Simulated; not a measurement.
## 1T-BiSeBr bilayer, like faces together: dipole of the cell against applied field, fitted and tested on a withheld row

System: 1T-BiSeBr bilayer, like faces together, 2 Br, 2 Bi and 2 Se in the cell. Cell as run: a = 4.074, b = 4.074, c = 27.518 Å, angles 90.0, 90.0, 120.0°, 6 atoms. From the study “1T-BiSeBr bilayer (like faces together) in a perpendicular field”.

Method: plane-wave DFT, LDA, built-in PAW; response to a field along the normal, atoms held. The program's warnings: xc potential rough in thin density. Semilocal functionals give gaps that are too small, and excitons are not included. The field series itself is without spin-orbit coupling.

The table, with one value held back:

```csv
applied field (V/Å),dipole of the cell (e·Å)
-0.3,-0.2505
-0.1,-0.0824
0,?
0.1,0.0857
0.5,0.4222
```

Q: Choose a law, fit it, and give the withheld dipole of the cell (applied field = 0 V/Å).

**Law.** In a weak field the induced dipole is proportional to the field, so the points should lie on a straight line whose intercept is the permanent dipole. In symbols, p = c0 + c1 F, with dipole of the cell in e·Å.

**Fit.** Least squares on 4 rows: the means are 0.05 for F and 0.04375 for the value; the sums about the means are Sxx = 0.35 and Sxy = 0.29431. So c1 = Sxy/Sxx = 0.840886 and c0 = 0.04375 − c1 × 0.05 = 0.0017057.

```csv
applied field (V/Å),computed,fit,computed − fit
-0.3,-0.2505,-0.25056,0.00006
-0.1,-0.0824,-0.08238,-0.00002
0.1,0.0857,0.08579,-0.00009
0.5,0.4222,0.42215,0.00005
```

The slope, 0.841 e Å²/V, is the response of the cell; times 14.40 eV Å it is a polarisability volume α of 12.1 Å³. Over the cell's area of 14.37 Å², 4πα/A = 10.6 Å, which in a slab model is d (1 − 1/ε).

**Prediction.** At applied field = 0 V/Å the law predicts 0.00171 e·Å. The computed value is 0.0017 e·Å, within one unit of its last digit of the prediction. The row lies between fitted rows, so this is an interpolation. The miss is of the size of the rounding of the printed values.

Measured cost of this study's runs, whether or not they are used above (LDA, BiSeBr, 6 atoms, k-mesh 12×12×1, cutoff 420 eV), all on 4 threads of Arm Neoverse V2, shared host:

| run | runs | wall time |
| --- | --- | --- |
| SCF, bands and DOS | 2 | 29 to 31 s each |
| SCF and bands | 3 | 23 s each |

[Logs are printed without paths, hosts, clocks, repeated set-up lines and the standing remarks that a program may print on its own settings, such as how far it seeks lower states.]

[Hosts, paths, dates, database ids (printed as entryN), source tags and the programs' standing remarks are cut or masked in the printed files.]

[Maps of the electrostatic potential energy from the program leave out the sawtooth potential of an applied field or a dipole correction, so their vacuum need not be flat; planar profiles and work functions include it.]
